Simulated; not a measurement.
## 1T-SnSeTe bilayer (like faces together) in a perpendicular field

Wanted: the out-of-plane response of the 1T-SnSeTe bilayer (like faces together). A positive field points along +c.

Program: an electronic-structure code. Level of theory: plane-wave DFT, PBEsol-D3(BJ), built-in PAW, in the first sound run; inputs show where later runs differ. Results are calculated unless marked as measured.

## 1. The structure

The cell holds 6 atoms: 2 Te, 2 Sn and 2 Se. Cell: a = 3.827 Å, b = 3.827 Å, c = 47.441 Å, α = 90.0°, β = 90.0°, γ = 120.0°. Regions: layer 1: 1T-SnSeTe, 3 atoms (1 Te, 1 Sn and 1 Se); layer 2: 1T-SnSeTe, 3 atoms (1 Te, 1 Sn and 1 Se). Vacuum lies along c.

Coordinates:

```cif
data_structure
_symmetry_space_group_name_H-M 'P 1'
_symmetry_Int_Tables_number 1
_cell_length_a 3.8273
_cell_length_b 3.8273
_cell_length_c 47.4412
_cell_angle_alpha 90.000
_cell_angle_beta 90.000
_cell_angle_gamma 120.000
_cell_volume 601.82
loop_
_atom_site_label
_atom_site_type_symbol
_atom_site_fract_x
_atom_site_fract_y
_atom_site_fract_z
_atom_site_occupancy
Te1 Te 0.66667 0.33333 0.41314 1
Sn2 Sn 0.00000 0.00000 0.44402 1
Se3 Se 0.33333 0.66667 0.46733 1
Te4 Te 0.00000 0.00000 0.58686 1
Sn5 Sn 0.33333 0.66667 0.55598 1
Se6 Se 0.66667 0.33333 0.53267 1
```

## 2. Relaxation

The starting cell is a guess, so the in-plane lattice and the atoms are relaxed first, with the slab cut off from its images along the normal.

Input file input.yaml:

```yaml
crystal:
  lattice:
    - [3.8272765, 0.0, 0.0]
    - [-1.91363825, 3.3145186763, 0.0]
    - [0.0, 0.0, 47.4411756452]
  atoms:
    - { symbol: Te, position: [0.6666666667, 0.3333333333, 0.4131432186] }
    - { symbol: Sn, position: [0.0, 0.0, 0.44401561] }
    - { symbol: Se, position: [0.3333333333, 0.6666666667, 0.4673279598] }
    - { symbol: Te, position: [0.0, 0.0, 0.5868567814] }
    - { symbol: Sn, position: [0.3333333333, 0.6666666667, 0.55598439] }
    - { symbol: Se, position: [0.6666666667, 0.3333333333, 0.5326720402] }
  periodic: [true, true, false]
kpoints:
  mp_grid: { grid: [12, 12, 1] }
hamiltonian:
  xc: pbesol
  dispersion: d3bj
scf:
  occupations: { method: fermi_dirac, width: 0.05 }
  convergence: { dr2_threshold: 1.0e-09 }
relax:
  f_tol: 0.004
  max_steps: 90
  cell: {}
output:
  write_potential: true
  write_density: true
  volumetric_format: npy
```

Started as:

```sh
dft run input.yaml --threads 8 --pin off --max-ram 12288MiB --backend cpu --events-out ev --progress --plain --runs-dir out
```

Numbers of over 12 decimals in the logs are rounded to 6 here.

The program printed:

```text
Warning: relax.cell: scf.convergence.dr2_threshold = 1e-9 eV is looser than the 1.80320706381e-10 eV advised for a relaxation that steers and ends on the stress (1e-10 eV for each atom of the cell: 6, times the square of relax.cell.stress_2d_tol = 0.05 N/m over 18.2 Å (the atoms' height at the walk's start and 5 Å past either face), 2.741e-2 GPa, over a crystal's default 0.05). What an SCF threshold leaves in a stress goes as its square root, and in the free energy as the threshold itself, and one threshold admits the most on a small cell: [figures from the program's tests cut] Set scf.convergence.dr2_threshold to 1.80320706381e-10 eV or tighter. [rest of the remark cut]
Engine: dft, aarch64-unknown-linux-gnu
Pseudopotentials: kind: paw
Pseudopotential: Te, paw, valence charge 16, recommended cutoff 420 eV (normal), Te.paw
Pseudopotential: Sn, paw, valence charge 14, recommended cutoff 420 eV (normal), Sn.paw
Pseudopotential: Se, paw, valence charge 16, recommended cutoff 420 eV (normal), Se.paw
Functional definition: PBEsol
  exchange = pbesol_x
  correlation = pbesol_c
Crystal: 6 atoms, lattice volume = 601.819 Å³
Basis set: ecut = 420 eV, 11727 PW (Γ), exchange–correlation on 54×54×640 points (8 copies of the dense FFT grid, shifted against one another)
Bands: 56, of which v1, the nominal top of the filled ones, is band 46 counted from 1 (45 counted from 0)
Symmetry: 6 space group operations
Space group: P3m1 (ITA 156), of the structure as read, at distance tolerance 8.4e-5 Å
k-points: 19 of 144 (time reversal used)
Non-local potential: Te, projectors of the file, l = 0: 2, l = 1: 2, l = 2: 2, l = 3: 2
Non-local potential: Sn, projectors of the file, l = 0: 2, l = 1: 2, l = 2: 2, l = 3: 2
Non-local potential: Se, projectors of the file, l = 0: 2, l = 1: 2, l = 2: 3, l = 3: 1
PAW form: soft (Blöchl's): semilocal exchange-correlation on the pseudo side does not see the compensation charge
PAW frozen core: Te, regenerated for the run's functional, and the local potential with it (the file was generated under x = pbe(κ = 0.804, μ = 0.219515), c = pbe(β = 0.066725))
PAW frozen core: Sn, regenerated for the run's functional, and the local potential with it (the file was generated under x = pbe(κ = 0.804, μ = 0.219515), c = pbe(β = 0.066725))
PAW frozen core: Se, regenerated for the run's functional, and the local potential with it (the file was generated under x = pbe(κ = 0.804, μ = 0.219515), c = pbe(β = 0.066725))
PAW one-centre angular grid: Te, 590 points (default); XC on 64 Gauss nodes
PAW one-centre angular grid: Sn, 590 points (default); XC on 64 Gauss nodes
PAW one-centre angular grid: Se, 590 points (default); XC on 64 Gauss nodes
Initial density: superposition of atomic densities (neutral atoms: chi_scale 0, normalization atom), corrected by the library's trained network
Initial wavefunctions: pseudopotential atomic-orbital guess
Functional: x = pbesol(κ = 0.804, μ = 0.123457), c = pbesol(β = 0.046)
SCF iter   1: F=—  HF=-36549.787794 eV  |F-HF|=—  |Δ(HF+E_count)|=         —  Δρ=2.01e-3  dr2=1.04e-1  ethr=1.77e-3  ⟨swp⟩=16.7  Hψ=7218  notcnv=0  defer=23
preconditioner: auto → Resta (q_TF=auto, 1.995 Å⁻¹)  ε∞=1.7  [insulator: Δε(μ)=0.456 eV  Ē_g=10.330 eV  σ=0.050 eV  W_gap=0.97  n_scr=84 (ndim 8)  ℏωp=8.6 eV  f_vac=0.743  D(μ)=0.04/eV (n_scr^D=0)  ε∞_Penn≈1.7  vacuum switching on, ρ_ref=7.7e-3 e/Å³]
SCF iter   2: F=—  HF=-36549.793176 eV  |F-HF|=—  |Δ(HF+E_count)|=   5.38e-3  Δρ=1.66e-3  dr2=2.00e-1  ethr=1.13e-4  ⟨swp⟩=5.1  Hψ=2391  notcnv=0  defer=65
SCF iter   3: F=—  HF=-36549.769531 eV  |F-HF|=—  |Δ(HF+E_count)|=   2.36e-2  Δρ=6.29e-4  dr2=5.45e-3  ethr=1.13e-4  ⟨swp⟩=3.9  Hψ=1415  notcnv=0  defer=65
SCF iter   4: F=—  HF=-36549.769769 eV  |F-HF|=—  |Δ(HF+E_count)|=   2.38e-4  Δρ=2.62e-4  dr2=6.52e-4  ethr=5.93e-6  ⟨swp⟩=3.8  Hψ=2258  notcnv=0  defer=65
SCF iter   5: F=—  HF=-36549.769684 eV  |F-HF|=—  |Δ(HF+E_count)|=   8.49e-5  Δρ=9.39e-5  dr2=3.93e-5  ethr=7.09e-7  ⟨swp⟩=2.5  Hψ=1589  notcnv=0  defer=65
SCF iter   6: F=—  HF=-36549.769713 eV  |F-HF|=—  |Δ(HF+E_count)|=   2.85e-5  Δρ=3.02e-5  dr2=2.50e-5  ethr=4.27e-8  ⟨swp⟩=3.8  Hψ=2535  notcnv=0  defer=65
SCF iter   7: F=—  HF=-36549.769714 eV  |F-HF|=—  |Δ(HF+E_count)|=   1.18e-6  Δρ=1.85e-5  dr2=2.06e-5  ethr=2.72e-8  ⟨swp⟩=2.5  Hψ=1394  notcnv=0  defer=65
SCF iter   8: F=—  HF=-36549.769708 eV  |F-HF|=—  |Δ(HF+E_count)|=   5.74e-6  Δρ=7.17e-6  dr2=7.62e-7  ethr=2.24e-8  ⟨swp⟩=2.6  Hψ=1192  notcnv=0  defer=65
SCF iter   9: F=—  HF=-36549.769759 eV  |F-HF|=—  |Δ(HF+E_count)|=   5.14e-5  Δρ=3.79e-6  dr2=1.37e-7  ethr=8.29e-10  ⟨swp⟩=3.2  Hψ=2035  notcnv=0  defer=65
SCF iter  10: F=—  HF=-36549.769759 eV  |F-HF|=—  |Δ(HF+E_count)|=   2.25e-8  Δρ=1.07e-6  dr2=1.07e-8  ethr=1.49e-10  ⟨swp⟩=2.9  Hψ=1877  notcnv=0  defer=65
SCF iter  11: F=—  HF=-36549.769759 eV  |F-HF|=—  |Δ(HF+E_count)|=   1.49e-8  Δρ=4.07e-7  dr2=1.13e-9  ethr=1.16e-11  ⟨swp⟩=3.0  Hψ=2100  notcnv=0  defer=65
SCF iter  12: F=-36549.769759 eV  HF=-36549.769759 eV  |F-HF|=7.28e-11  |Δ(HF+E_count)|=   3.55e-9  Δρ=1.28e-7  dr2=1.16e-10  ethr=1.09e-12  ⟨swp⟩=12.1  Hψ=7282  notcnv=0
SCF 1 converged in 12 iterations: F = -36549.769759 eV  dr2 = 1.16e-10
  greatest PAW one-centre occupation: 1.000 electrons in one spin orbital (limit 2), on the Se atom at site 2 (counted from 0), in its partial waves of l = 2
relax step   1: F+E_penalty+E_count = -36549.76975943 eV  Δ(F+E_penalty+E_count) = +0.000e0 eV  max|allowed force component| = 5.058e0 eV/Å  Δτ_max = 0.0000 Å  P = +30.688 N/m  Ω = 601.819 Å³  fix = [c, alpha, beta]  reactions: c +0.000 N/m  (12 SCF iters, accepted)
Crystal: 6 atoms, lattice volume = 617.066 Å³
Basis set: ecut = 420 eV, 12159 PW (Γ), exchange–correlation on 54×54×640 points (8 copies of the dense FFT grid, shifted against one another)
Initial density: handed on by an earlier stage of this run
Initial wavefunctions: those handed on with the density
iter 1 solved again at ethr=1.91e-4 eV; its pass at ethr=3.10e-3 eV (dr2=1.75e-1 eV) is discarded
SCF iter   1: F=—  HF=-36552.860593 eV  |F-HF|=—  |Δ(HF+E_count)|=         —  Δρ=4.78e-3  dr2=1.72e-1  ethr=1.91e-4  ⟨swp⟩=4.9  Hψ=6447  notcnv=0
preconditioner: auto → LDOS  [insulator: Δε(μ)=0.144 eV  Ē_g=9.734 eV  σ=0.050 eV  W_gap=0.59  n_scr=96 (ndim 8)  ℏωp=8.5 eV  f_vac=0.735  D(μ)=1.12/eV (n_scr^D=8)  ε∞_Penn≈1.8  β→1.0]
SCF iter   2: F=—  HF=-36552.843431 eV  |F-HF|=—  |Δ(HF+E_count)|=   1.72e-2  Δρ=2.07e-3  dr2=9.95e-2  ethr=1.87e-4  ⟨swp⟩=5.8  Hψ=2768  notcnv=0  defer=1
[...]
relax step   4: F+E_penalty+E_count = -36553.80764392 eV  Δ(F+E_penalty+E_count) = -6.757e-2 eV  max|allowed force component| = 2.261e-1 eV/Å  Δτ_max = 0.2000 Å  P = -0.078 N/m  Ω = 616.635 Å³  energy of the carried Pulay correction = -1.514e-3 eV  fix = [c, alpha, beta]  reactions: c -0.000 N/m  (9 SCF iters, accepted)
[...]
relax step   5: F+E_penalty+E_count = -36553.82042965 eV  Δ(F+E_penalty+E_count) = -1.279e-2 eV  max|allowed force component| = 6.971e-2 eV/Å  Δτ_max = 0.0540 Å  P = +0.132 N/m  Ω = 621.636 Å³  energy of the carried Pulay correction = -2.017e-3 eV  fix = [c, alpha, beta]  reactions: c +0.000 N/m  (8 SCF iters, accepted)
[...]
relax step   6: F+E_penalty+E_count = -36553.82108360 eV  Δ(F+E_penalty+E_count) = -6.540e-4 eV  max|allowed force component| = 3.730e-2 eV/Å  Δτ_max = 0.0189 Å  P = +0.088 N/m  Ω = 623.506 Å³  energy of the carried Pulay correction = -2.204e-3 eV  fix = [c, alpha, beta]  reactions: c +0.000 N/m  (7 SCF iters, accepted)
[...]
relax step   7: F+E_penalty+E_count = -36553.82120282 eV  Δ(F+E_penalty+E_count) = -1.192e-4 eV  max|allowed force component| = 1.434e-2 eV/Å  Δτ_max = 0.0097 Å  P = +0.011 N/m  Ω = 624.712 Å³  energy of the carried Pulay correction = -2.325e-3 eV  fix = [c, alpha, beta]  reactions: c +0.000 N/m  (7 SCF iters, accepted)
[...]
relax step   8: F+E_penalty+E_count = -36553.82121627 eV  Δ(F+E_penalty+E_count) = -1.345e-5 eV  max|allowed force component| = 7.473e-4 eV/Å  Δτ_max = 0.0012 Å  P = +0.001 N/m  Ω = 624.735 Å³  energy of the carried Pulay correction = -2.327e-3 eV  fix = [c, alpha, beta]  reactions: c +0.000 N/m  (5 SCF iters, accepted)
Initial wavefunctions: pseudopotential atomic-orbital guess (no wavefunctions were taken with the density)
iter 1 solved again at ethr=2.09e-6 eV; its pass at ethr=3.10e-3 eV (dr2=1.92e-3 eV) is discarded
SCF iter   1: F=—  HF=-36553.812976 eV  |F-HF|=—  |Δ(HF+E_count)|=         —  Δρ=2.37e-4  dr2=8.81e-6  ethr=2.09e-6  ⟨swp⟩=5.6  Hψ=9903  notcnv=0
eigensolver tolerance schedule: the retry pair's looser diagonalisation over-reported the residual by 217.15 of it (diagonalisation noise at 0.17 of the residual, at the tolerance the schedule requests for it); recorded, not acted on — ethr = c·dr2/N_el stays at c = 1.0e-1
preconditioner: auto → LDOS  [metal: Δε(μ)=0.068 eV  Ē_g=9.128 eV  σ=0.050 eV  W_gap=0.32  n_scr=94 (ndim 8)  ℏωp=8.4 eV  f_vac=0.724  D(μ)=2.02/eV (n_scr^D=10)  β→1.0]
SCF iter   2: F=—  HF=-36553.822671 eV  |F-HF|=—  |Δ(HF+E_count)|=   9.70e-3  Δρ=8.00e-6  dr2=2.59e-6  ethr=9.58e-9  ⟨swp⟩=4.5  Hψ=2936  notcnv=0  defer=6
SCF iter   3: F=—  HF=-36553.822699 eV  |F-HF|=—  |Δ(HF+E_count)|=   2.74e-5  Δρ=5.34e-6  dr2=6.80e-7  ethr=2.82e-9  ⟨swp⟩=3.7  Hψ=2380  notcnv=0  defer=6
SCF iter   4: F=—  HF=-36553.822717 eV  |F-HF|=—  |Δ(HF+E_count)|=   1.83e-5  Δρ=1.73e-6  dr2=4.78e-8  ethr=7.39e-10  ⟨swp⟩=2.3  Hψ=1722  notcnv=0  defer=6
SCF iter   5: F=—  HF=-36553.822717 eV  |F-HF|=—  |Δ(HF+E_count)|=   1.46e-7  Δρ=7.26e-7  dr2=5.15e-9  ethr=5.19e-11  ⟨swp⟩=3.1  Hψ=2036  notcnv=0  defer=7
SCF iter   6: F=-36553.822717 eV  HF=-36553.822717 eV  |F-HF|=2.41e-8  |Δ(HF+E_count)|=   1.69e-8  Δρ=1.82e-7  dr2=1.98e-10  ethr=1.09e-12  ⟨swp⟩=20.3  Hψ=8764  notcnv=0
SCF 9 converged in 6 iterations: F = -36553.822717 eV  dr2 = 1.98e-10
relax step   9: F+E_penalty+E_count = -36553.82271717 eV  Δ(F+E_penalty+E_count) = -1.501e-3 eV  max|allowed force component| = 8.751e-4 eV/Å  Δτ_max = 0.0000 Å  P = -0.028 N/m  Ω = 624.735 Å³  fix = [c, alpha, beta]  reactions: c -0.000 N/m  stress off target by 2.84e-2 N/m on what of the cell is left free  SCF on the basis re-selected at this cell (its energy is not comparable with the rows above)  (6 SCF iters)
basis re-selected at this cell: Δ(F+E_penalty+E_count) = -1.501e-3 eV, ΔP = -0.030 N/m vs the last step (what re-selecting the basis moved, of the pressure what is left beyond the Pulay correction that the steps carried, after the strain that the cell walked since its last selection, with what the two solves' SCF thresholds leave and, on support functions, any second-order correction that the steps lacked; it is no m [...]
WARN: The input density's exchange-correlation potential varies sharply where the density is thin. Do not read a vacuum level from v_tot or v_xc, or from such a field of the output density. On a cell that repeats whose density bears no net charge and no dipole along the vacuum's axis use v_es (v_loc + v_h of the components); under efield.dipole_correction with no amplitude use v_es + v_field, which holds any external [...]
SCF converged after 6 iterations
Free energy (F): -36553.822717 eV
Harris-Foulkes:  -36553.822717 eV  (|F-HF|=2.41e-8)
Internal energy: -36553.806216 eV  (E = F + TS)
E sigma→0 (E₀):  -36553.814466 eV
Entropy (-TS):   -0.016502 eV (-2.750 meV/atom)
Fermi energy:    -4.884865 eV
--- Per-component energies (eV) ---
  E_band       = -2738.132810
  E_kinetic    = 975.807798
  E_local      = -482706.652436  (includes V_loc(G=0)·N_el)
  E_nonlocal   = -1859.201073
  E_hartree    = 241247.358742
  E_xc         = -1210.835003
  E_vxc        = -597.478311  (∫ρ·V_xc dr)
  E_paw        = -21042.295941  (= ΣΔE_a)
  E_vpaw       = -1045.325031  (= ΣTr[D̂ρ^β])
  E_aug_tail   = -0.001585  (compensation charges beyond the density's cutoff)
  E_ewald      = 228040.542840
  E_disp       = -1.865769  (pairwise vdW)
  E_core_change = 3.336211  (= ΣΔE_core)
  E_smearing   = -0.016502  (= −TS)
  E_closure    = -0.000000  (closes the sum)
  Σ components = -36553.822717   (vs F -36553.822717, Δ=0.00e0)
--- Forces (eV/Å), atoms counted from 1 ---
  atom   1  Te    -0.00000000     0.00000000    -0.00039300
  atom   2  Sn     0.00000000     0.00000000     0.00087496
  atom   3  Se     0.00000000     0.00000000    -0.00023861
  atom   4  Te     0.00000000     0.00000000    -0.00038598
  atom   5  Sn    -0.00000000     0.00000000    -0.00021730
  atom   6  Se     0.00000000     0.00000000     0.00035883
  max |Σ_I F_I| component: 1.09e-6 eV/Å
--- 2D stress c σ (N/m, compression-positive) ---
       -0.028361      -0.000000       0.000000
        0.000000      -0.028361       0.000000
        0.000000       0.000000      -0.000000
  P = ½ c Tr σ = -0.0284 N/m
--- Band table (eV; the first three rows and the last of 19) ---
  k-point 0: bands = [... 42 lower, -4.8285, -4.8285, -4.7974, -4.7974, -4.4895, -3.0373, -2.2544, -2.0681, ... 6 higher]
  k-point 1: bands = [... 42 lower, -5.4164, -5.3879, -4.9087, -4.8406, -3.9071, -3.1589, -1.8506, -1.7950, ... 6 higher]
  k-point 2: bands = [... 42 lower, -6.4247, -5.5813, -5.1199, -4.9540, -3.7032, -3.3807, -1.9894, -1.5144, ... 6 higher]
  k-point 18: bands = [... 42 lower, -7.0134, -6.7079, -6.3994, -5.8499, -4.2373, -4.0753, -1.3824, -1.1077, ... 6 higher]
  the weakly bound empty levels are not read free of the cell's end (no_gap_told)
--- Relaxed structure (8 steps of the walk, 8 accepted, 1 SCFs on fresh bases) ---
  F+E_penalty+E_count = -36553.82271717 eV   max|allowed force component| = 8.751e-4 eV/Å   (the final SCF, on the basis selected at the relaxed cell)
  cell:  # Å, volume = 624.7346 Å³
    - [3.899462, 2.6714177261646376e-18, 0]
    - [-1.949731, 3.377034, 0]
    - [0, 0, 47.4411756452]
  atoms:
    - { symbol: Te, position: [0.666667, 0.333333, 0.403354] }
    - { symbol: Sn, position: [-1.0280245823381476e-18, 0, 0.441775] }
    - { symbol: Se, position: [0.333333, 0.666667, 0.474619] }
    - { symbol: Te, position: [4.565264196059101e-18, 0, 0.596809] }
    - { symbol: Sn, position: [0.333333, 0.666667, 0.558374] }
    - { symbol: Se, position: [0.666667, 0.333333, 0.525070] }
```

Run time: 2.2 min. Hardware: 8 threads of Arm Neoverse N1, shared host; peak memory 2.1 GiB; 17 min of CPU time.

Relaxation path:

```tsv
step	energy less that of the first step (eV)	largest force component (eV/Å)	volume (Å³)
1	0.0000	5.0581	601.82
2	-3.0485	2.7234	617.07
3	-3.9703	0.4737	609.72
4	-4.0379	0.2261	616.63
5	-4.0507	0.0697	621.64
6	-4.0513	0.0373	623.51
7	-4.0514	0.0143	624.71
8	-4.0515	0.0007	624.73
9*	-4.0530	0.0009	624.73
```

Relaxation steps marked * repeat the geometry before them on a plane-wave basis chosen anew for their cell, so energy and pressure can jump there.

The run keeps the 6 symmetry operations that it works with, so distortions that break them were not tested.

```tsv
cell as run	before	after	change
a (Å)	3.827	3.899	+1.9 %
b (Å)	3.827	3.899	+1.9 %
```

The atoms that moved most (Å, along periodic axes as changes of fractional coordinates times the final cell, across vacuum about the mean position):

```tsv
atom	dx	dy	dz	length
Te4	0.000	0.000	0.472	0.472
Te1	0.000	0.000	-0.464	0.464
Se6	0.000	0.000	-0.361	0.361
Se3	0.000	0.000	0.346	0.346
Sn5	0.000	0.000	0.113	0.113
Sn2	0.000	0.000	-0.106	0.106
```

Final coordinates:

```cif
data_structure
_symmetry_space_group_name_H-M 'P 1'
_symmetry_Int_Tables_number 1
_cell_length_a 3.8995
_cell_length_b 3.8995
_cell_length_c 47.4412
_cell_angle_alpha 90.000
_cell_angle_beta 90.000
_cell_angle_gamma 120.000
_cell_volume 624.73
loop_
_atom_site_label
_atom_site_type_symbol
_atom_site_fract_x
_atom_site_fract_y
_atom_site_fract_z
_atom_site_occupancy
Te1 Te 0.66667 0.33333 0.40335 1
Sn2 Sn 0.00000 0.00000 0.44177 1
Se3 Se 0.33333 0.66667 0.47462 1
Te4 Te 0.00000 0.00000 0.59681 1
Sn5 Sn 0.33333 0.66667 0.55837 1
Se6 Se 0.66667 0.33333 0.52507 1
```

This step gave:

* energy at zero smearing: -36553.8145 eV

The lattice constant a goes from 3.827 to 3.899 Å.

(Part 1 of 4 ends here.)

[Logs are printed without paths, hosts, clocks, repeated set-up lines and the standing remarks that a program may print on its own settings, such as how far it seeks lower states.]

[Hosts, paths, dates, database ids (printed as entryN), source tags and the programs' standing remarks are cut or masked in the printed files.]

[Maps of the electrostatic potential energy from the program leave out the sawtooth potential of an applied field or a dipole correction, so their vacuum need not be flat; planar profiles and work functions include it.]
